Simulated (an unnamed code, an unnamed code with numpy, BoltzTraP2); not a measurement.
# Band extrema and thermoelectric coefficients of HfC (invented, zincblende type), part 3 of 3

Aim: where do the bands of HfC (invented, zincblende type) have their extrema, how heavy are electrons and holes, and what Seebeck coefficient follows?

unnamed code; DFT PBE, scalar-relativistic, plane waves, PAW.

So far, gap on the ground-state mesh (eV): step 2 (a first look on a coarse mesh) 0.692; step 4 (relaxation) 0.289; step 5 (tight relaxation) 0.289; step 6 (band mesh and path) 0.289; step 9 (effective masses) 0.289.

## 10. Transport from the interpolated bands

The bands are interpolated by star functions and summed on a fine mesh. With rigid bands and one relaxation time τ, the Seebeck coefficient is free of τ and the conductivities scale with it.

This step: DFT PBE, scalar-relativistic, plane waves, PAW (unnamed code with numpy post-processing).

This step gave:

```yaml
hole_density_of_states_mass_at_300_k: 4.94 m_e, all valleys
electron_density_of_states_mass_at_300_k: 2.58 m_e, all valleys; rough where light
gap_used: 0.2891 eV
```

Rigid bands, constant relaxation time; rows that the mesh does not resolve are left out; x, y and z agree. Transport, by row, the first 40 of 48 rows:

```csv
T (K),"doping (cm^-3, + holes)",mu - E_VBM (eV),S x (uV/K),sigma/tau x (1/(Ω m s)),kappa_e/tau x (W/(m K s)),S² sigma/tau x (W/(m K² s)),"R_H, B along z (cm³/C)",Lorenz number (1e-8 V²/K²),conductivity mass (m_e),minority/majority carriers,mean S with tau ~ 1/DOS (uV/K)
300,-1.00e21,0.4056,-94.6,5.06e19,3.30e14,4.53e11,-0.00419,2.17,0.557,4.20e-8,-39.5
300,-3.00e20,0.3387,-157.6,1.66e19,1.07e14,4.11e11,-0.0149,2.15,0.511,1.90e-6,-94.6
300,-1.00e20,0.2962,-234.9,5.65e18,3.52e13,3.12e11,-0.0461,2.08,0.499,2.90e-5,-170.8
300,-3.00e19,0.2595,-331.3,1.71e18,1.07e13,1.88e11,-0.155,2.09,0.495,4.00e-4,-266.5
300,-1.00e19,0.2296,-420.5,5.74e17,4.32e12,1.02e11,-0.462,2.51,0.493,0.0038,-357.3
300,-3.00e18,0.1988,-488,1.83e17,3.81e12,4.36e10,-1.4,6.93,-,0.04,-445.7
300,-1.00e18,0.1761,-414.1,8.57e16,6.32e12,1.47e10,-2.43,24.6,-,0.23,-464.7
300,-1.00e17,0.1592,-152.9,6.05e16,8.59e12,1.41e9,-1.78,47.3,-,0.85,-369.1
300,1.00e17,0.1551,-60.1,5.85e16,8.86e12,2.12e8,-1.27,50.4,-,0.85,-318.6
300,1.00e18,0.1383,311,6.58e16,7.94e12,6.37e9,0.935,40.2,-,0.23,-2.6
300,3.00e18,0.1157,524,1.24e17,4.69e12,3.39e10,1.24,12.7,-,0.04,371.7
300,1.00e19,0.0853,497.6,3.75e17,3.31e12,9.30e10,0.47,2.94,0.754,0.0039,437.2
300,3.00e19,0.0564,411.2,1.12e18,6.36e12,1.89e11,0.16,1.9,0.758,4.30e-4,362.5
300,1.00e20,0.0231,310.3,3.71e18,1.99e13,3.57e11,0.0482,1.79,0.759,3.50e-5,265.3
300,3.00e20,-0.0112,220.6,1.11e19,5.98e13,5.40e11,0.016,1.8,0.762,3.10e-6,182.4
300,1.00e21,-0.0618,129.4,3.65e19,2.04e14,6.11e11,0.00481,1.86,0.773,1.30e-7,110.2
600,-1.00e21,0.3795,-155.3,4.64e19,5.09e14,1.12e12,-0.00417,1.83,0.608,5.10e-4,-111.7
600,-3.00e20,0.2935,-238,1.50e19,2.11e14,8.50e11,-0.014,2.34,0.568,0.009,-178.9
600,-1.00e20,0.2329,-277.1,5.78e18,2.11e14,4.44e11,-0.0345,6.09,-,0.08,-236.7
600,-3.00e19,0.1902,-191.3,3.23e18,3.11e14,1.18e11,-0.0419,16,-,0.4,-223.4
600,-1.00e19,0.1742,-107.2,2.84e18,3.47e14,3.26e10,-0.0311,20.4,-,0.73,-183.3
600,-3.00e18,0.1684,-70.2,2.76e18,3.56e14,1.36e10,-0.0247,21.5,-,0.91,-162
600,-1.00e18,0.1667,-59.1,2.74e18,3.58e14,9.56e9,-0.0227,21.8,-,0.97,-155.2
600,-1.00e17,0.166,-54,2.73e18,3.58e14,7.98e9,-0.0218,21.9,-,1,-152.1
600,1.00e17,0.1658,-52.9,2.73e18,3.59e14,7.65e9,-0.0216,21.9,-,1,-151.4
600,1.00e18,0.165,-47.8,2.73e18,3.59e14,6.23e9,-0.0206,22,-,0.97,-148.1
600,3.00e18,0.1634,-36.4,2.72e18,3.61e14,3.60e9,-0.0185,22.1,-,0.91,-140.8
600,1.00e19,0.1576,3.9,2.70e18,3.63e14,40400000,-0.0106,22.4,-,0.73,-113
600,3.00e19,0.1418,111.5,2.80e18,3.50e14,3.49e10,0.0105,20.8,-,0.4,-23.9
600,1.00e20,0.1002,279,4.35e18,2.46e14,3.38e11,0.0302,9.43,-,0.083,189
600,3.00e20,0.0429,275.5,1.09e19,1.78e14,8.28e11,0.0153,2.71,0.782,0.0099,242
600,1.00e21,-0.0347,187.3,3.51e19,3.57e14,1.23e12,0.00487,1.69,0.803,6.70e-4,171.2
900,-1.00e21,0.3457,-182.6,4.45e19,9.28e14,1.48e12,-0.00391,2.32,0.643,0.016,-156.9
900,-3.00e20,0.2457,-194.7,1.81e19,1.13e15,6.86e11,-0.0083,6.94,-,0.16,-184.3
900,-1.00e20,0.1982,-116.7,1.30e19,1.45e15,1.77e11,-0.00707,12.5,-,0.51,-147.6
900,-3.00e19,0.1793,-61.8,1.20e19,1.55e15,4.60e10,-0.00462,14.3,-,0.82,-113.2
900,-1.00e19,0.1739,-44,1.19e19,1.57e15,2.30e10,-0.00372,14.6,-,0.93,-100.9
900,-3.00e18,0.1719,-37.6,1.19e19,1.57e15,1.68e10,-0.00339,14.7,-,0.98,-96.4
900,-1.00e18,0.1714,-35.8,1.18e19,1.57e15,1.51e10,-0.00329,14.7,-,0.99,-95
900,-1.00e17,0.1712,-34.9,1.18e19,1.57e15,1.44e10,-0.00325,14.8,-,1,-94.5
```

Mean of the diagonal. Seebeck coefficient against p-type doping:

```csv
p-type doping (cm^-3),300 K (μV/K),600 K (μV/K),900 K (μV/K)
1.0e17,-60.1,-52.9,-34.7
1.0e18,311,-47.8,-33.9
3.0e18,524,-36.4,-32.1
1.0e19,498,3.9,-25.6
3.0e19,411,112,-6.9
1.0e20,310,279,56.7
3.0e20,221,276,175
1.0e21,129,187,204
```

The density of states has structure finer than the step of the table below, so its rows give means over 0.1 eV, whole bins alone (the curve runs from -1.5 to 1.78 eV). Peaks (eV: height): -0.58: 1.28, -0.54: 1.15, 0.48: 0.981.

Density of states against energy, zero at the valence-band maximum; means over each step:

energy (eV), density of states (states/eV/cell) and a bar:
```
     -1.4       2.02 ##############################
     -1.3       1.84 ###########################
     -1.2       1.69 #########################
     -1.1       1.57 #######################
     -1.0       1.46 ######################
     -0.9       1.35 ####################
     -0.8       1.27 ###################
     -0.7       1.18 #################
     -0.6       1.11 #################
     -0.5       1.03 ###############
     -0.4       0.98 ###############
     -0.3       0.91 #############
     -0.2       0.86 #############
     -0.1       0.80 ############
      0.0       0.19 ###
      0.1       0.00 
      0.2       0.00 
      0.3       0.09 #
      0.4       0.45 #######
      0.5       0.81 ############
      0.6       0.66 ##########
      0.7       0.63 #########
      0.8       0.62 #########
      0.9       0.61 #########
      1.0       0.61 #########
      1.1       0.60 #########
      1.2       0.60 #########
      1.3       0.61 #########
      1.4       0.60 #########
      1.5       0.61 #########
      1.6       0.61 #########
      1.7       0.61 #########
```

The hot, lightly doped rows show conduction by both carriers. Its onset is set by the gap, which a semilocal level does not get right.

Settings: bands on 22×22×22 points, 2036 star functions (5 a point), sums on 120×120×120; no shift of the gap.

The thermal density-of-states mass of electrons, 2.6 mₑ, agrees with 2.4 mₑ from the curvature and the valley count.

## 11. The same bands in BoltzTraP2

A public code on the same bands checks the own sums.

This step: DFT PBE, scalar-relativistic, plane waves, PAW; rigid bands, constant relaxation time (BoltzTraP2 26.3.1).

Command:

```sh
$ btp2 -vv -n 2 interpolate -m 8 -e -0.1 -E 0.1 boltztrap.boltztrap
$ btp2 -vv -n 2 integrate interpolation.bt2 250:800:250
```

Numbers of over 12 decimals in the logs are rounded to 6 here.

Output:

```text
[... loader messages cut ...]
INFO    │ successfully loaded a VASP calculation
INFO    │ Fermi energy: 0.547138
INFO    │ Number of independent second-order linear response tensors: 1
INFO    │ Nvalence (before BANDANA) = 30.0
INFO    │ BANDANA output
INFO    │ 12 0.391096 0.458943 True
INFO    │ 13 0.452196 0.539487 True
INFO    │ 14 0.458943 0.541770 True
INFO    │ 15 0.552585 0.689533 True
INFO    │ Nvalence (after BANDANA chops off low and high lying bands) = 6.0
INFO    │ there are 328 irreducible k points in the input
INFO    │ 2624 irreducible k points have been requested
INFO    │ 48 unique rotations
INFO    │ 125952 total k points in the sphere
INFO    │ 3003 irreducible k points have been generated
INFO    │ the interpolation took 1.55 s
INFO    │ about to save the results to <dir>
INFO    │ saving the results took 0.164 s
INFO    │ successfully loaded a BT2 calculation
INFO    │ Fermi energy: 0.547138
INFO    │ sucessfully loaded interpolation.bt2
INFO    │ rebuilding the bands took 1.72 s
INFO    │ computing the DOS took 0.728 s
INFO    │ smoothing the DOS took 0.000628 s
INFO    │ Temperatures: [250. 500. 750.]
INFO    │ Fermi level from DFT: 0.547138
INFO    │ Refined Fermi level: 0.547177
INFO    │ Intrinsic chemical potential for each T: [0.54717701 0.54782914 0.54801638]
INFO    │ Chemical potentials: [0.41306271 0.41345833 0.41385394 0.41424956 0.41464518 0.4150408
INFO    │  ...
INFO    │ computing the FD moments took 0.191 s
INFO    │ trace output file: interpolation.trace
INFO    │ conductivity/seebeck output file: interpolation.condtens
INFO    │ Hall coefficient output file: interpolation.halltens
INFO    │ JSON output file: interpolation.btj
```

Wall time 8 s (2 threads of Intel Xeon Platinum 8488C (Sapphire Rapids), shared host); peak memory 0.63 GiB; 10 s of CPU time.

Resolved: 1.6 or more steps of the interpolation mesh to the thermal or Fermi wavevector, and some 400 points in the thermal shell; interpolated between the rows of .condtens and .halltens to the stated doping; x, y and z agree. Transport, by row:

```csv
T (K),"doping (cm^-3, + holes)",mu - E_VBM (eV),S x (uV/K),sigma/tau x (1/(Ω m s)),kappa_e/tau x (W/(m K s)),"R_H xyz, B along z (cm³/C)",resolved by the mesh
250,-1.00e21,0.4087,-81,5.13e19,2.92e14,-0.0042,no
250,-3.00e20,0.3439,-136.4,1.68e19,9.31e13,-0.0151,no
250,-1.00e20,0.3041,-209.2,5.76e18,3.02e13,-0.0465,yes
250,-3.00e19,0.2719,-303.6,1.75e18,8.94e12,-0.157,yes
250,-1.00e19,0.2463,-395.1,5.85e17,3.01e12,-0.47,yes
250,-1.00e18,0.1963,-566.3,6.10e16,8.39e11,-4.41,yes
250,1.00e18,0.1137,627.6,3.92e16,9.88e11,4.21,yes
250,1.00e19,0.0642,485,3.71e17,1.82e12,0.486,yes
250,3.00e19,0.0398,391.7,1.11e18,5.22e12,0.162,yes
250,1.00e20,0.0115,291,3.71e18,1.74e13,0.0485,yes
250,3.00e20,-0.0187,203.4,1.12e19,5.23e13,0.016,yes
250,1.00e21,-0.0653,115.2,3.71e19,1.77e14,0.00474,yes
500,-1.00e21,0.3893,-138.7,4.76e19,4.52e14,-0.00419,yes
500,-3.00e20,0.3107,-221,1.54e19,1.55e14,-0.0145,yes
500,-1.00e20,0.2549,-296,5.38e18,8.15e13,-0.0424,yes
500,-3.00e19,0.2059,-302.6,2.04e18,1.05e14,-0.0969,yes
500,-1.00e19,0.1796,-194.5,1.37e18,1.43e14,-0.0981,no
500,-1.00e18,0.165,-78.3,1.21e18,1.58e14,-0.0625,no
500,1.00e18,0.1618,-48.1,1.20e18,1.60e14,-0.0507,no
500,1.00e19,0.1469,91.9,1.20e18,1.59e14,0.00589,yes
500,3.00e19,0.1212,275.7,1.56e18,1.28e14,0.0653,yes
500,1.00e20,0.074,339.3,3.79e18,7.61e13,0.0436,yes
500,3.00e20,0.0226,269.7,1.09e19,1.01e14,0.0159,yes
500,1.00e21,-0.0459,172.5,3.57e19,2.99e14,0.00483,yes
750,-1.00e21,0.3631,-173.6,4.50e19,6.41e14,-0.0041,yes
750,-3.00e20,0.2674,-234.1,1.55e19,4.86e14,-0.012,yes
750,-1.00e20,0.2095,-187.9,8.24e18,6.94e14,-0.0168,yes
750,-3.00e19,0.1823,-100.7,6.80e18,8.12e14,-0.012,no
750,-1.00e19,0.1728,-60.5,6.55e18,8.38e14,-0.00889,no
750,-1.00e18,0.169,-43.3,6.48e18,8.47e14,-0.00743,no
750,1.00e18,0.1681,-39.5,6.46e18,8.49e14,-0.0071,no
750,1.00e19,0.1615,-8.6,6.42e18,8.54e14,-0.00365,no
750,3.00e19,0.1555,19.5,6.40e18,8.56e14,-0.00172,no
750,1.00e20,0.1278,138.9,7.06e18,7.87e14,0.0085,yes
750,3.00e20,0.0725,244.8,1.20e19,5.35e14,0.0119,yes
750,1.00e21,-0.0166,201.6,3.48e19,5.15e14,0.00479,yes
```

## 12. Transport again, with the gap or the interpolation changed

Another number of star functions tests whether the interpolation has settled.

This step: DFT PBE, scalar-relativistic, plane waves, PAW (unnamed code with numpy post-processing).

Numbers from this step:

| Property | Result |
| --- | --- |
| hole density-of-states mass at 300 K | 4.92 m_e, all valleys |

Mean of the diagonal. Table of Seebeck coefficient by n-type doping:

```csv
n-type doping (cm^-3),300 K (μV/K),600 K (μV/K),900 K (μV/K)
1.0e17,-154,-54,-34.8
1.0e18,-416,-59.1,-35.6
3.0e18,-489,-70.2,-37.5
1.0e19,-422,-107,-43.8
3.0e19,-332,-191,-61.6
1.0e20,-236,-277,-116
3.0e20,-,-238,-194
1.0e21,-94.2,-155,-182
```

Mean of the diagonal. Table of Seebeck coefficient by p-type doping:

```csv
p-type doping (cm^-3),300 K (μV/K),600 K (μV/K),900 K (μV/K)
1.0e17,-60.7,-52.9,-34.6
1.0e18,312,-47.8,-33.8
3.0e18,525,-36.5,-32
1.0e19,499,3.8,-25.5
3.0e19,412,111,-6.8
1.0e20,311,279,56.7
3.0e20,221,276,175
1.0e21,130,187,204
```

The hot, lightly doped rows show conduction by both carriers. Its onset is set by the gap, which a semilocal level does not get right.

Settings: bands on 22×22×22 points, 452 star functions (1 a point), sums on 77×77×77; no shift of the gap.

For p-type 1e18 cm⁻³ at 900 K the Seebeck coefficient goes from -34 to -34 µV/K.

## 13. Results

```
gap                                                      : 0.289 eV, direct
valence-band maximum                                     : W
conduction-band minimum                                  : W
electron masses (mₑ)                                     : 0.337, 0.337, 3.32
electron valleys                                         : 6
hole masses (mₑ)                                         : 0.524, 0.525, 5.79
hole valleys                                             : 6
Seebeck coefficient at 300 K, n-type 1e19 cm⁻³ (x, y, z) : -420, -420, -420 µV/K
Seebeck coefficient at 300 K, p-type 1e19 cm⁻³ (x, y, z) : 498, 498, 498 µV/K
```

What this shows: HfC (invented, zincblende type) has a direct gap of 0.29 eV at this level, from W to W, with conductivity masses of 0.48 mₑ (from the curvature) for electrons and 0.75 mₑ for holes. The conduction valley is strongly anisotropic: its heaviest mass is 9.9 times its lightest. At 1e20 cm⁻³ and 300 K the power factor over τ is about equal for electrons and holes. At low doping and high temperature, carriers excited across this gap cut the Seebeck coefficient and raise the Lorenz number. Semilocal functionals usually give gaps that are too small, and light masses that are too light along with them. Spin–orbit coupling is left out, which can shift and split bands of the heavier elements. The structure was built on a prototype and is not known to exist; its stability against other structures was not tested.

[Launcher and loader lines and one remark on files are left out of these logs.]

[Logs are printed without paths, hosts, clocks, repeated set-up lines and the standing remarks that a program may print on its own settings, such as how far it seeks lower states.]

[Hosts, paths, dates, database ids (printed as entryN), source tags and the programs' standing remarks are cut or masked in the printed files.]
